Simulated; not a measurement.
# Quasiparticle gap of PtSe2 (1T monolayer), part 2 of 2

Wanted: the fundamental gap of PtSe2 (1T monolayer) with a many-body correction, and what it costs.

LDA, then G0W0 on it, plane waves, PAW. Known limits of the many-body steps: not at the basis limit; coarse mesh for a sheet; no spin polarisation; d states lean on the start; no spin-orbit coupling.

So far. Step 3 (The LDA band structure): The gap is indirect, with the least direct gap 0.21 eV higher.

### Step 4. The quasiparticle correction

Now the one-shot GW correction: screening in the RPA, then the self-energy of the levels asked for.

This step: G0W0 on LDA, plane waves, PAW.

Input file input.yaml:

```yaml
crystal:
  lattice:
    - [3.6754923933, 0.0, 0.0]
    - [-1.8377461967, 3.183069784, 0.0]
    - [0.0, 0.0, 28.4]
  atoms:
    - { symbol: Pt, position: [0.0, 0.0, 0.5] }
    - { symbol: Se, position: [0.3333333333, 0.6666666667, 0.5453674991] }
    - { symbol: Se, position: [0.6666666667, 0.3333333333, 0.4546325009] }
  periodic: [true, true, false]
kpoints:
  mp_grid: { grid: [6, 6, 1] }
hamiltonian:
  xc: lda
scf:
  occupations: { method: fixed }
  convergence: { dr2_threshold: 1.0e-10 }
gw:
  n_empty_bands: 441
  ecut_chi: 70.0
  qp_bands: [v2, c2]
  qp_kpoints: band_edges
  screening: { model: contour_deformation }
```

Run with:

```bash
$ dft run input.yaml --threads 3 --pin off --max-ram 92160MiB --backend cuda --events-out ev --progress --plain --runs-dir out --devices 1 --max-vram 13GiB
```

Numbers of over 12 decimals in the logs are rounded to 6 here.

Log:

```text
GPUs: using 1 of 1 available (devices: 1).
[...]
GPU FFT provider: cuFFT
GPU libraries: cuBLAS 13.8.2, cuFFT 12.4.0, cuSOLVER 12.3.4
Crystal: 3 atoms, lattice volume = 332.262 Å³
Basis set: ecut = 420 eV, 6503 PW (Γ)
Bands: 30, of which v1, the nominal top of the filled ones, is band 25 counted from 1 (24 counted from 0)
Symmetry: 12 space group operations
[...]
k-points: 7 of 36
[...]
GPU buffer pool allocated for 120000 grid points (all kernels)
[...]
SCF iter   1: F=—  HF=-23012.504595 eV  |F-HF|=—  |Δ(HF+E_count)|=         —  Δρ=2.34e-3  dr2=9.43e-3  ethr=1.77e-3  ⟨swp⟩=7.1  Hψ=974  notcnv=0  defer=21
[...]
SCF iter  10: F=-23012.496647 eV  HF=-23012.496647 eV  |F-HF|=4.73e-11  |Δ(HF+E_count)|=  4.11e-10  Δρ=8.03e-8  dr2=3.20e-11  ethr=1.00e-12  ⟨swp⟩=18.9  Hψ=1426  notcnv=0
SCF 1 converged in 10 iterations: F = -23012.496647 eV  dr2 = 3.20e-11
[...]
the band table was solved once the SCF had ended and its energy, with any forces and stress, was formed, with the checks that follow a solve (1238 applications of the Hamiltonian). They found nothing against the state; the energy, forces and stress were not computed again (output.eigenvalues in the input reference)
[...]
G₀W₀ screening: q 1/7
[... further progress lines ...]
SCF converged after 10 iterations
Free energy (F): -23012.496647 eV
[...]
Internal energy: -23012.496647 eV  (E = F + TS)
E sigma→0 (E₀):  -23012.496647 eV
Fermi energy:    -5.923430 eV
[...]
--- Band table (eV; the first three rows and the last of 7) ---
  k-point 0: bands = [... 21 lower, -7.1732, -6.6081, -5.9234, -5.9234, -2.7770, -2.7770, -1.3256 (-1.3256°), -0.6705, ... 1 higher]
  k-point 1: bands = [... 21 lower, -7.9379, -6.1744, -6.0949, -5.9941, -4.2435, -3.1356, -0.4467 (-0.4473°), -0.1007, ... 1 higher]
  k-point 2: bands = [... 21 lower, -8.3163, -7.3505, -6.8165, -6.5055, -4.0724, -3.1812, -0.9699, 0.6915, ... 1 higher]
  k-point 6: bands = [... 21 lower, -8.5973, -8.3021, -6.9174, -6.9174, -4.0860, -4.0860, 0.2979, 2.2674, ... 1 higher]
  ° read free of the cell's end (the report's vacuum.weakly_bound_levels)
--- G₀W₀: contour deformation, 7 samples at zero and on the imaginary axis and 1 off it, 36 q-points, 441 empty bands' worth ---
  eigenvalues of the whole cell's RPA ε∞ on this k-mesh (on a slab, of 1 + 4πα/V) = 1.1642, 4.3511, 4.3511; static W/v taken at q = 0 is 0.449464
  gw.qp_kpoints: band_edges: 6 of 7 stored k-points solved, in 1 pass; an edge of the gap read off the rows below is read off those points alone
    valence top: of the k-points left out ik 3 came nearest to being solved in a further pass, in band 25 (counted from 1, as in the quasiparticle table): it holds the edge there only if its correction is more favourable than any solved in that band by at least 1.472 eV; those differ by 0.081 eV
    conduction bottom: of the k-points left out ik 3 came nearest to being solved in a further pass, in band 26 (counted from 1, as in the quasiparticle table): it holds the edge there only if its correction is more favourable than any solved in that band by at least 0.835 eV; those differ by 0.031 eV
    ik  band        ε_KS         Σx   Σc(E_QP)       V_xc       Z   E_QP_lin       E_QP  E_QP is
     0    24     -5.9234   -17.8782     1.2036   -16.5947  0.7152    -6.0035    -6.0033  root
     0    25     -5.9234   -17.8782     1.2036   -16.5947  0.7152    -6.0035    -6.0033  root
     0    26     -2.7770   -17.0663    -3.1831   -21.0182  0.6694    -1.9783    -2.0081  root
     0    27     -2.7770   -17.0663    -3.1831   -21.0182  0.6694    -1.9783    -2.0081  root
     1    24     -6.0949   -20.0644     1.9541   -17.9693  0.7084    -6.2366    -6.2358  root
     1    25     -5.9941   -19.6859     1.6222   -17.9770  0.7152    -6.0811    -6.0808  root
     1    26     -4.2435   -16.0353    -2.6023   -19.3953  0.7239    -3.4605    -3.4859  root
     1    27     -3.1356   -16.3641    -3.1862   -20.3249  0.6906    -2.3193    -2.3610  root
     2    24     -6.8165   -21.5014     2.3369   -19.0453  0.7028    -6.9362    -6.9356  root
     2    25     -6.5055   -20.4016     2.2241   -18.0169  0.6974    -6.6672    -6.6661  root
     2    26     -4.0724   -16.1982    -2.7277   -19.6812  0.7158    -3.2899    -3.3170  root
     2    27     -3.1812   -16.3052    -3.2711   -20.3452  0.6892    -2.3631    -2.4123  root
     4    24     -6.6425   -23.8384     2.9234   -20.7843  0.6967    -6.7740    -6.7733  root
     4    25     -5.9521   -19.3998     1.7726   -17.4837  0.7097    -6.0965    -6.0957  root
     4    26     -4.1443   -15.0158    -2.8557   -18.6098  0.7193    -3.3807    -3.4061  root
     4    27     -4.0204   -16.0502    -2.9013   -19.7413  0.7158    -3.1997    -3.2305  root
     5    24     -7.3678   -21.7043     2.8470   -18.6940  0.6744    -7.5331    -7.5310  root
     5    25     -6.5656   -22.4467     2.5694   -19.7432  0.7003    -6.7005    -6.6998  root
     5    26     -4.0932   -15.5739    -2.8365   -19.1530  0.7159    -3.3244    -3.3506  root
     5    27     -3.5305   -16.5377    -3.2898   -20.6242  0.6979    -2.6912    -2.7338  root
     6    24     -6.9174   -25.1792     3.3134   -21.7362  0.6904    -7.0478    -7.0470  root
     6    25     -6.9174   -25.1792     3.3134   -21.7362  0.6904    -7.0478    -7.0470  root
     6    26     -4.0860   -15.6766    -3.0166   -19.4588  0.7128    -3.2915    -3.3204  root
     6    27     -4.0860   -15.6766    -3.0166   -19.4588  0.7128    -3.2915    -3.3204  root
```

Wall time 29 s (1 × NVIDIA H100 80GB HBM3 (shared by 6 runs) with 3 threads of AMD EPYC 7R13 (Zen 3), shared host); peak memory 1.7 GiB; 42 s of CPU time.

This step gave:

```yaml
bands_summed: 466
plane_waves_in_the_screening_matrix: 477
q_points_in_the_mesh: 36
g0w0_gap_on_the_mesh: 2.517 eV
k_of_the_valence_top: 0, 0, 0
k_of_the_conduction_bottom: 0, 0.1667, 0
starting_gap_on_the_mesh: 1.680 eV
z_at_the_valence_top: 0.7152
z_at_the_conduction_bottom: 0.7239
least_direct_g0w0_gap_on_the_computed_points: 2.595 eV
```

The gap on the mesh goes from 1.68 eV to 2.52 eV, a correction of +0.84 eV. Between the two edge states, bare exchange in place of the xc potential would open the gap by 4.64 eV, and correlation takes back 3.81 eV. The start differs from the 1.39 eV found before because this mesh misses an edge.

Limits: finite bands, cutoff and mesh; coarse mesh for a sheet; no spin polarisation; d states lean on the start; no spin-orbit coupling. v1 is the top filled band, c1 the lowest empty one. The levels before and after the correction (eV, zero at the valence-band top of each column):

```csv
,conduction bottom,valence top
Kohn-Sham,1.68,0.00
G0W0,2.52,0.00
```

```csv
,level,occupation,energy (eV)
Kohn-Sham,Γ v2-v1,2,0.000
Kohn-Sham,Γ c1-c2,0,3.146
Kohn-Sham,(0 0.167 0) v2,2,-0.171
Kohn-Sham,(0 0.167 0) v1,2,-0.071
Kohn-Sham,(0 0.167 0) c1,0,1.680
Kohn-Sham,(0 0.167 0) c2,0,2.788
G0W0,Γ v2-v1,2,0.000
G0W0,Γ c1-c2,0,3.995
G0W0,(0 0.167 0) v2,2,-0.233
G0W0,(0 0.167 0) v1,2,-0.077
G0W0,(0 0.167 0) c1,0,2.517
G0W0,(0 0.167 0) c2,0,3.642
```

The parts of the quasiparticle energy at the two band edges (eV; QP = start + Σx + Σc − Vxc):

```csv
run,edge,start,Σx,Σc,Vxc,Z,QP
G0W0,valence top,-5.92,-17.88,1.20,-16.59,0.72,-6.00
G0W0,conduction bottom,-4.24,-16.04,-2.60,-19.40,0.72,-3.49
```

### Step 5. Spin-orbit coupling

The many-body steps leave out spin-orbit coupling, so its effect is taken from a two-component run, with twice the bands.

This step: DFT, LDA with spin-orbit coupling, plane waves, PAW.

input.yaml, the sections that differ from step 4:

```yaml
kpoints:
  mp_grid: { grid: [6, 6, 1] }
  band_path:
    path:
      - [0.0, 0.0, 0.0]
      - [0.5, 0.0, 0.0]
      - [0.3333333333, 0.3333333333, 0.0]
      - [0.0333333333, 0.0333333333, 0.0]
      - [0.25, 0.0, 0.0]
      - [0.2, 0.0, 0.0]
    npoints: 1
scf:
  occupations: { method: fixed }
  n_extra_bands: 10
magnetization:
  noncollinear: true
  spin_orbit: true
output:
  eigenvalues: true
  forces: true
  stress: true
# crystal, hamiltonian: as in step 4
# gw: removed
```

Log:

```text
[...]
GPUs: using 1 of 1 available (devices: 1).
[...]
non-collinear run that drives no moment, with spin-orbit: no starting moment large enough to seed its density (crystal.atoms[].spin), no starting occupations that ask for one, no magnetisation constraint and no magnetic field, so the semilocal B_xc is pinned to zero
[...]
GPU FFT provider: cuFFT
GPU libraries: cuBLAS 13.8.2, cuFFT 12.4.0, cuSOLVER 12.3.4
Crystal: 3 atoms, lattice volume = 332.262 Å³
Basis set: ecut = 420 eV, 6503 PW (Γ)
Bands: 60, of which v1, the nominal top of the filled ones, is band 50 counted from 1 (49 counted from 0)
Symmetry: 12 space group operations + 12 with time reversal
[...]
k-points: 7 of 36
Projection manifold: j_resolved (fully-relativistic pseudo-atomic orbitals)
[...]
GPU buffer pool allocated for 120000 grid points (all kernels)
[...]
SCF iter   1: F=—  HF=-23047.021192 eV  |F-HF|=—  |Δ(HF+E_count)|=         —  Δρ=3.66e-2  dr2=4.60e0  dr2_m=0.00e0 (ungated)  ethr=3.10e-3  |M|=0.00e0 ∫|m|=0.00e0 μB  |m|>n=0.0e0 m-floor=0.0e0 τ_xc=0.0e0  β_m=0.30  ⟨swp⟩=6.1  Hψ=932  notcnv=0  defer=42
[...]
spin=Noncollinear: Resta preconditioning applied to the charge; magnetization (m_x, m_y, m_z) channels mix plain (no charge-response kernel on spin).
SCF iter   2: F=—  HF=-23046.167583 eV  |F-HF|=—  |Δ(HF+E_count)|=   8.54e-1  Δρ=1.36e-2  dr2=3.82e-1  dr2_m=0.00e0 (ungated)  ethr=3.10e-3  |M|=0.00e0 ∫|m|=0.00e0 μB  |m|>n=0.0e0 m-floor=0.0e0 τ_xc=0.0e0  β_m=0.29  ⟨swp⟩=3.7  Hψ=507  notcnv=0  defer=42
[...]
SCF iter   8: F=-23046.062045 eV  HF=-23046.062045 eV  |F-HF|=1.38e-8  |Δ(HF+E_count)|=   3.66e-8  Δρ=2.76e-6  dr2=3.51e-8  dr2_m=0.00e0 (ungated)  ethr=2.00e-10  |M|=0.00e0 ∫|m|=0.00e0 μB  |m|>n=0.0e0 m-floor=0.0e0 τ_xc=0.0e0  ⟨swp⟩=32.7  Hψ=2051  notcnv=0
SCF 1 converged in 8 iterations: F = -23046.062045 eV  dr2 = 3.51e-8
[...]
SCF converged after 8 iterations
Magnetization: |M| = 0.0000 μB,  M = (+0.0000, +0.0000, +0.0000) μB
Absolute magnetization: 0.0000 μB (∫|m|)
  site 0: m = (+0.0000, +0.0000, +0.0000) μB, |m| = 0.0000 μB  (R = 1.02 Å)
  site 1: m = (+0.0000, +0.0000, +0.0000) μB, |m| = 0.0000 μB  (R = 1.02 Å)
  site 2: m = (+0.0000, +0.0000, +0.0000) μB, |m| = 0.0000 μB  (R = 1.02 Å)
Free energy (F): -23046.062045 eV
[...]
Internal energy: -23046.062045 eV  (E = F + TS)
E sigma→0 (E₀):  -23046.062045 eV
Fermi energy:    -5.707246 eV
[...]
--- Forces (eV/Å), atoms counted from 1 ---
  atom   1  Pt    -0.00000000     0.00000000     0.00000000
  atom   2  Se     0.00000000     0.00000000     0.01508545
  atom   3  Se     0.00000000    -0.00000000    -0.01508545
  max |Σ_I F_I| component: 5.20e-18 eV/Å
--- 2D stress c σ (N/m, compression-positive) ---
        0.018077       0.000000       0.000000
        0.000000       0.018077       0.000000
        0.000000       0.000000       0.000000
  P = ½ c Tr σ = 0.0181 N/m
--- Band table (eV; the first three rows and the last of 7) ---
  k-point 0: bands = [... 46 lower, -6.1048, -6.1048, -5.7072, -5.7072, -2.8069, -2.8069, -2.7522, -2.7522, ... 6 higher]
  k-point 1: bands = [... 46 lower, -6.0453, -6.0453, -5.8443, -5.8443, -4.2341, -4.2341, -3.1385, -3.1385, ... 6 higher]
  k-point 2: bands = [... 46 lower, -6.8859, -6.8859, -6.3701, -6.3701, -4.0532, -4.0532, -3.1833, -3.1833, ... 6 higher]
  k-point 6: bands = [... 46 lower, -6.9637, -6.9637, -6.8148, -6.8148, -4.0801, -4.0801, -4.0675, -4.0675, ... 6 higher]
  ° read free of the cell's end (the report's vacuum.weakly_bound_levels)
```

Wall time 11 s (1 × NVIDIA H100 80GB HBM3 (shared by 6 runs) with 3 threads); peak memory 1.1 GiB.

Numbers from this step:

* gap: 1.202 eV
* valence top at: Γ
* conduction bottom at: k = (0.250, 0.000, 0.000)
* least direct gap: 1.430 eV
* cell height: 28.4 Å
* thickness between outer atoms: 2.577 Å
* ionisation potential (top face): 5.707 eV
* electron affinity (top face): 4.505 eV

The gap stands −0.19 eV against LDA.

With spin-orbit coupling the LDA gap goes from 1.392 eV to 1.202 eV, a change of −0.190 eV, read at the same corners and edge points and on the mesh. Added to the G0W0 gap, 2.517 eV, it gives 2.327 eV.

### Step 6. Results

| Item | Value |
| --- | --- |
| LDA gap | 1.39 eV, indirect |
| G0W0 gap on the mesh | 2.52 eV, from k = Γ to k = (0.000, 0.167, 0.000) |
| with the spin-orbit change | 2.33 eV |
| GW settings | 6×6×1 mesh, 441 empty bands, screening to 70 eV |
| known limits | not at the basis limit; coarse mesh for a sheet; no spin polarisation; d states lean on the start |

**Reading.** The starting gap on the GW mesh lies 0.29 eV above that of the first step, which used other files or more points, so the gap over the zone is lower by roughly that much. The correction moves the gap on the mesh from 1.68 eV to 2.52 eV (+0.84 eV): the valence edge shifts by −0.08 eV and the conduction edge by +0.76 eV on the run's own scale; in a sheet such absolute shifts are far from their band limit. Z is 0.72 and 0.72 at the edges, as usual for well-defined quasiparticles. The GW step took 29 s, about 2.0 times the 14 s of the LDA step. The run is at finite bands, cutoff and mesh; with a second rung (201 bands and 38 eV gave 2.42 eV, 466 bands and 70 eV 2.52 eV), a line in one over the bands estimates the limit at 2.59 eV on this mesh. Against experiment, by G0W0@LDA with the spin-orbit change: the gap of 2.33 eV lies +0.43 eV from the measured 1.9 ± 0.05 eV (electronic, 8.5 K, on bilayer graphene on SiC(0001), 2023); the gap of 2.33 eV lies +0.38 eV from the measured 1.95 ± 0.05 eV (electronic, on bilayer graphene on SiC(0001), 2023). The computed sheet is free-standing; a substrate or cover screens it further and lowers both gap and binding, while the exciton line moves little. The step to the limit would move the fundamental gap by +0.07 eV. The calculation has static nuclei and no excitons; a measured gap holds zero-point and thermal motion, which mostly lowers it. The mesh in the plane is coarse for a sheet; gap and any exciton binding can still move on denser ones. The runs have no spin polarisation. For a closed low-spin shell that is the natural state; where a d or f shell is open it is a constraint, and the gap is then not the crystal's own. With d states at the gap, one-shot GW leans hard on its start.

[Paths, hosts, dates, memory and timing lines, banners, echoed tables and standing remarks are left out of the program output.]

[Logs are printed without paths, hosts, clocks, repeated set-up lines and the standing remarks that a program may print on its own settings, such as how far it seeks lower states.]

[Runs of the session that timed out or met a known fault of the program may be left out.]

[Cells called generated may have been cut or substituted from an entry of the Crystallography Open Database or the Materials Project.]

[Hosts, paths, dates, database ids (printed as entryN), source tags and the programs' standing remarks are cut or masked in the printed files.]
